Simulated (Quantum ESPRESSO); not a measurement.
# Band extrema and thermoelectric coefficients of InP (6H polytype, cell built by hand), part 5 of 7

Wanted: the gap, valleys, effective masses and constant-relaxation-time transport of InP (6H polytype, cell built by hand).

Quantum ESPRESSO 7.5; DFT PBEsol, scalar-relativistic, plane waves, GBRV ultrasoft pseudopotentials.

So far, gap on the ground-state mesh (eV): step 2 (a first look on a coarse mesh) 0.591; step 3 (relaxing the structure) 0.620. The relaxed cell has a = 4.140, c = 20.316 Å (conventional setting).

### Step 6. Bands along a path

Eigenvalues along a path through the zone show the dispersion between the points of the mesh.

A path through the symmetry points, for the eye.

Input file bands.in:

```
&control
  verbosity = 'high'
   calculation = 'bands'
   prefix = 'x'
   outdir = './tmp'
   pseudo_dir = './pseudo'
/
&system
  nbnd = 72
   ibrav = 0
   nat = 12
   ntyp = 2
   ecutwfc = 40.0
   ecutrho = 240.0
   occupations = 'fixed'
/
&electrons
  diago_full_acc = .true.
  diago_thr_init = 1.0d-9
   conv_thr = 1.0d-12
   mixing_beta = 0.7
   electron_maxstep = 100
/
ATOMIC_SPECIES
 In    114.8180  In.upf
 P      30.9738  P.upf
CELL_PARAMETERS angstrom
     4.139915537    0.000000000    0.000000000
    -2.069957769    3.585272024    0.000000000
     0.000000000    0.000000000   20.316180135
ATOMIC_POSITIONS crystal
 In     0.000000000   0.000000000  -0.000012674
 In     0.333333333   0.666666667   0.166807125
 In     0.666666667   0.333333333   0.333276980
 In     0.000000000   0.000000000   0.499987326
 In     0.666666667   0.333333333   0.666807125
 In     0.333333333   0.666666667   0.833276980
 P      0.000000000   0.000000000   0.125203847
 P      0.333333333   0.666666667   0.291624052
 P      0.666666667   0.333333333   0.458100670
 P      0.000000000   0.000000000   0.625203847
 P      0.666666667   0.333333333   0.791624051
 P      0.333333333   0.666666667   0.958100670
K_POINTS crystal
 75
   0.000000000  0.000000000  0.000000000 1
   0.062500000  0.000000000  0.000000000 1
   0.125000000  0.000000000  0.000000000 1
   0.187500000  0.000000000  0.000000000 1
   0.250000000  0.000000000  0.000000000 1
   0.312500000  0.000000000  0.000000000 1
   0.375000000  0.000000000  0.000000000 1
   0.437500000  0.000000000  0.000000000 1
      [... 67 more points cut here ...]
```

The run is started by

```console
> OMP_NUM_THREADS=1 mpirun -n 4 pw.x -nk 4 -in bands.in > bands.out
```

The program printed:

```text
[banner, memory and clock lines left out]
Program PWSCF v.7.5

     Atomic positions and unit cell read from directory:
     ./tmp/x.save/

     Message from routine setup:
     using ibrav=0 with symmetry is DISCOURAGED, use correct ibrav instead

     G-vector sticks info

     bravais-lattice index     =            0
     lattice parameter (alat)  =       7.8233  a.u.
     unit-cell volume          =    2034.9430 (a.u.)^3
     number of atoms/cell      =           12
     number of atomic types    =            2
     number of electrons       =       108.00
     number of Kohn-Sham states=           72
     kinetic-energy cutoff     =      40.0000  Ry
     charge density cutoff     =     240.0000  Ry
     Exchange-correlation= SLA  PW   PSX  PSC
                           (   1   4  10   8   0   0   0)

     celldm(1)=   7.823307  celldm(2)=   0.000000  celldm(3)=   0.000000
     celldm(4)=   0.000000  celldm(5)=   0.000000  celldm(6)=   0.000000

     crystal axes: (cart. coord. in units of alat)
               a(1) = (   1.000000   0.000000   0.000000 )
               a(2) = (  -0.500000   0.866025   0.000000 )
               a(3) = (   0.000000   0.000000   4.907390 )

     reciprocal axes: (cart. coord. in units 2 pi/alat)
               b(1) = (  1.000000  0.577350 -0.000000 )
               b(2) = (  0.000000  1.154701  0.000000 )
               b(3) = (  0.000000 -0.000000  0.203774 )

     PseudoPot. # 1 for In read from file:
     ./pseudo/In.upf
     Pseudo is Ultrasoft + core correction, Zval = 13.0
     Using radial grid of  889 points,  6 beta functions with:
                l(1) =   0
                l(2) =   0
                l(3) =   1
                l(4) =   1
                l(5) =   2
                l(6) =   2
     Q(r) pseudized with  6 coefficients,  rinner =    1.400   1.400   1.400
                                                       1.400   1.400

     PseudoPot. # 2 for P  read from file:
     ./pseudo/P.upf
     Pseudo is Ultrasoft + core correction, Zval =  5.0
     Using radial grid of  903 points,  6 beta functions with:
                l(1) =   0
                l(2) =   0
                l(3) =   1
                l(4) =   1
                l(5) =   2
                l(6) =   2
     Q(r) pseudized with  8 coefficients,  rinner =    1.300   1.300   1.300
                                                       1.300   1.300

     atomic species   valence    mass     pseudopotential
     In               13.00   114.81800     In( 1.00)
     P                 5.00    30.97380     P ( 1.00)

     12 Sym. Ops. (no inversion) found ( 6 have fractional translation)

   Cartesian axes

     site n.     atom                  positions (alat units)
         1        In     tau(   1) = (   0.0000000   0.0000000  -0.0000622  )
         2        In     tau(   2) = (  -0.0000000   0.5773503   0.8185876  )
         3        In     tau(   3) = (   0.5000000   0.2886751   1.6355201  )
         4        In     tau(   4) = (   0.0000000   0.0000000   2.4536328  )
         5        In     tau(   5) = (   0.5000000   0.2886751   3.2722826  )
         6        In     tau(   6) = (  -0.0000000   0.5773503   4.0892151  )
         7        P      tau(   7) = (   0.0000000   0.0000000   0.6144241  )
         8        P      tau(   8) = (  -0.0000000   0.5773503   1.4311130  )
         9        P      tau(   9) = (   0.5000000   0.2886751   2.2480787  )
        10        P      tau(  10) = (   0.0000000   0.0000000   3.0681191  )
        11        P      tau(  11) = (   0.5000000   0.2886751   3.8848080  )
        12        P      tau(  12) = (  -0.0000000   0.5773503   4.7017737  )

   Crystallographic axes

     site n.     atom                  positions (cryst. coord.)
         1        In     tau(   1) = (  0.0000000  0.0000000 -0.0000127  )
         2        In     tau(   2) = (  0.3333333  0.6666667  0.1668071  )
         3        In     tau(   3) = (  0.6666667  0.3333333  0.3332770  )
         4        In     tau(   4) = (  0.0000000  0.0000000  0.4999873  )
         5        In     tau(   5) = (  0.6666667  0.3333333  0.6668071  )
         6        In     tau(   6) = (  0.3333333  0.6666667  0.8332770  )
         7        P      tau(   7) = (  0.0000000  0.0000000  0.1252038  )
         8        P      tau(   8) = (  0.3333333  0.6666667  0.2916241  )
         9        P      tau(   9) = (  0.6666667  0.3333333  0.4581007  )
        10        P      tau(  10) = (  0.0000000  0.0000000  0.6252038  )
        11        P      tau(  11) = (  0.6666667  0.3333333  0.7916241  )
        12        P      tau(  12) = (  0.3333333  0.6666667  0.9581007  )

     number of k points=    75
                       cart. coord. in units 2pi/alat
        k(    1) = (   0.0000000   0.0000000   0.0000000), wk =   0.0266667
        k(    2) = (   0.0625000   0.0360844   0.0000000), wk =   0.0266667
        k(    3) = (   0.1250000   0.0721688   0.0000000), wk =   0.0266667
        k(    4) = (   0.1875000   0.1082532   0.0000000), wk =   0.0266667
        k(    5) = (   0.2500000   0.1443376   0.0000000), wk =   0.0266667
        k(    6) = (   0.3125000   0.1804220   0.0000000), wk =   0.0266667
        [...]

                       cryst. coord.
        k(    1) = (   0.0000000   0.0000000   0.0000000), wk =   0.0266667
        k(    2) = (   0.0625000  -0.0000000   0.0000000), wk =   0.0266667
        k(    3) = (   0.1250000  -0.0000000   0.0000000), wk =   0.0266667
        k(    4) = (   0.1875000  -0.0000000   0.0000000), wk =   0.0266667
        k(    5) = (   0.2500000  -0.0000000   0.0000000), wk =   0.0266667
        k(    6) = (   0.3125000   0.0000000   0.0000000), wk =   0.0266667
        [...]

     Dense  grid:   127851 G-vectors     FFT dimensions: (  40,  40, 192)

     Smooth grid:    69587 G-vectors     FFT dimensions: (  32,  32, 160)

     Dynamical RAM for                 wfc:       9.55 MB

     Dynamical RAM for     wfc (w. buffer):       9.55 MB

     Dynamical RAM for           str. fact:       3.90 MB

     Dynamical RAM for           local pot:       0.00 MB

     Dynamical RAM for          nlocal pot:      28.65 MB

     Dynamical RAM for                qrad:       2.49 MB

     Dynamical RAM for          rho,v,vnew:      12.88 MB

     Dynamical RAM for           G-vectors:       7.85 MB

     Dynamical RAM for          h,s,v(r/c):       0.95 MB

     Dynamical RAM for          <psi|beta>:       0.24 MB

     Dynamical RAM for                 psi:      19.10 MB

     Dynamical RAM for                hpsi:      19.10 MB

     Dynamical RAM for                spsi:      19.10 MB

     Dynamical RAM for      wfcinit/wfcrot:      19.22 MB

     Dynamical RAM for           addusdens:      95.10 MB

     The potential is recalculated from file :
     ./tmp/x.save/charge-density

     Starting wfcs are   78 randomized atomic wfcs

     Band Structure Calculation
     Davidson diagonalization with overlap

     Computing kpt #:     1  of    19 on this pool

     Computing kpt #:     2  of    19 on this pool

     Computing kpt #:     3  of    19 on this pool

     Computing kpt #:     4  of    19 on this pool

     Computing kpt #:     5  of    19 on this pool

     Computing kpt #:     6  of    19 on this pool

     Computing kpt #:     7  of    19 on this pool

     Computing kpt #:     8  of    19 on this pool

     Computing kpt #:     9  of    19 on this pool

     Computing kpt #:    10  of    19 on this pool

     Computing kpt #:    11  of    19 on this pool

     Computing kpt #:    12  of    19 on this pool

     Computing kpt #:    13  of    19 on this pool

     Computing kpt #:    14  of    19 on this pool

     Computing kpt #:    15  of    19 on this pool

     Computing kpt #:    16  of    19 on this pool

     Computing kpt #:    17  of    19 on this pool

     Computing kpt #:    18  of    19 on this pool

     Computing kpt #:    19  of    19 on this pool

     ethr =  1.00E-09,  avg # of iterations = 59.7

     End of band structure calculation

          k = 0.0000 0.0000 0.0000 (  8663 PWs)   bands (ev):

    -7.3809  -7.3538  -7.3494  -7.2933  -7.2869  -7.2572  -7.2560  -7.2560
    -7.2509  -7.2509  -7.2394  -7.2394  -7.2314  -7.2314  -7.2238  -7.2238
    -7.2209  -7.2209  -7.1084  -7.1084  -7.1083  -7.1083  -7.1029  -7.1029
    -7.1003  -7.1003  -7.0884  -7.0884  -7.0856  -7.0856  -4.6652  -4.3519
    -4.3446  -3.5299  -3.5203  -2.9041   1.0899   2.2698   2.2815   4.6631
     4.6783   5.9074   5.9074   6.1070   6.1070   6.1246   6.1246   6.5976
     6.5976   6.6248   6.6248   6.8849   6.9232   6.9232   7.5431   8.2214
     8.3438   8.5192   8.6063   8.7797  10.8685  10.8685  10.9636  11.1655
    11.1655  11.2377  11.2792  11.3578  11.3578  11.5634  11.5634  11.8510

          k = 0.0625 0.0361 0.0000 (  8655 PWs)   bands (ev):

    -7.3823  -7.3563  -7.3522  -7.2981  -7.2927  -7.2610  -7.2553  -7.2539
    -7.2487  -7.2466  -7.2379  -7.2373  -7.2295  -7.2288  -7.2220  -7.2211
    -7.2193  -7.2181  -7.1109  -7.1097  -7.1085  -7.1075  -7.1042  -7.1029
    -7.1009  -7.0993  -7.0896  -7.0878  -7.0868  -7.0850  -4.6244  -4.3130
    -4.3057  -3.4958  -3.4861  -2.8743   1.1123   2.2763   2.2883   4.6008
     4.6177   5.5863   5.8054   5.8297   5.8323   6.0395   6.0528   6.3286
     6.3691   6.4598   6.5475   6.5714   6.8414   6.8815   8.0111   8.5154
[...]
k = 0.1250 0.0722 0.0000 (  8659 PWs)   bands (ev):

[...]
k = 0.1875 0.1083 0.0000 (  8664 PWs)   bands (ev):

[...]
[... levels at further points cut ...]
          k = 0.3333 0.5774 0.0000 (  8742 PWs)   bands (ev):

[...]
-7.2064  -7.1994  -7.1910  -7.1910  -7.1790  -7.1790  -7.1771  -7.1732
    -7.1732  -7.1726  -7.1214  -7.1214  -7.1186  -7.1183  -7.1089  -7.1089
    -7.1023  -7.1023  -7.0896  -7.0883  -7.0873  -7.0873  -2.4002  -2.4002
    -2.3800  -2.3800  -2.3731  -2.3719   1.2464   1.2464   1.3206   1.3637
     1.4652   1.4652   3.2513   3.2513   3.4451   3.7390   4.0027   4.0027
     4.6319   4.6319   4.7886   5.2062   5.2634   5.2634   9.4001   9.4175
     9.4175  10.4668  10.6062  10.6062  10.8255  10.8255  11.0667  11.9192
    12.1163  12.1163  12.5192  12.5192  12.5303  13.5447  13.5447  13.6193

     XML data file, pseudopotentials, collected wavefunctions
```

It took 6.8 min on 4 MPI ranks of Arm Neoverse V1, shared host; peak memory 0.18 GiB; 27 min of CPU time.

Electronic bands along the path, in eV, zero at the Fermi or highest occupied level of the dense run; v1 is the highest filled band, c1 the lowest empty one:

```tsv
point	v4	v3	v2	v1	c1	c2	c3	c4
Γ	-0.30	-0.04	0.00	0.00	0.62	1.30	1.42	1.60
halfway	-0.94	-0.93	-0.65	-0.54	1.81	2.01	2.37	2.56
M	-1.43	-1.43	-1.30	-1.01	1.58	1.70	1.84	2.07
halfway	-1.85	-1.65	-1.53	-1.44	2.22	2.55	2.57	2.63
K	-2.13	-1.72	-1.66	-1.66	2.48	2.49	2.49	3.54
halfway	-1.37	-1.35	-1.11	-0.67	2.49	2.66	2.70	3.27
Γ	-0.30	-0.04	0.00	0.00	0.62	1.30	1.42	1.60
halfway	-0.19	-0.19	-0.02	-0.02	0.92	1.31	1.39	1.59
A	-0.09	-0.09	-0.09	-0.09	1.31	1.31	1.35	1.35
halfway	-0.87	-0.87	-0.65	-0.65	2.03	2.03	2.31	2.31
L	-1.43	-1.43	-1.13	-1.13	1.51	1.51	1.96	1.96
halfway	-1.91	-1.91	-1.39	-1.39	2.20	2.20	2.89	2.89
H	-1.91	-1.91	-1.75	-1.75	2.82	2.82	2.86	2.86
halfway	-1.42	-1.42	-0.78	-0.78	2.57	2.57	2.92	2.92
A	-0.09	-0.09	-0.09	-0.09	1.31	1.31	1.35	1.35
jump to L	-1.43	-1.43	-1.13	-1.13	1.51	1.51	1.96	1.96
halfway	-1.61	-1.32	-1.27	-1.04	1.50	1.64	1.95	1.98
M	-1.43	-1.43	-1.30	-1.01	1.58	1.70	1.84	2.07
jump to H	-1.91	-1.91	-1.75	-1.75	2.82	2.82	2.86	2.86
halfway	-2.06	-1.77	-1.70	-1.70	2.58	2.60	2.60	3.26
K	-2.13	-1.72	-1.66	-1.66	2.48	2.49	2.49	3.54
```

The path shows a direct gap of 0.62 eV (valence top at Γ, conduction bottom at Γ).

(Continued in part 6 of 7.)

[Launcher and loader lines and one remark on files are left out of these logs.]

[Logs are printed without paths, hosts, clocks, repeated set-up lines and the standing remarks that a program may print on its own settings, such as how far it seeks lower states.]

[Hosts, paths, dates, database ids (printed as entryN), source tags and the programs' standing remarks are cut or masked in the printed files.]
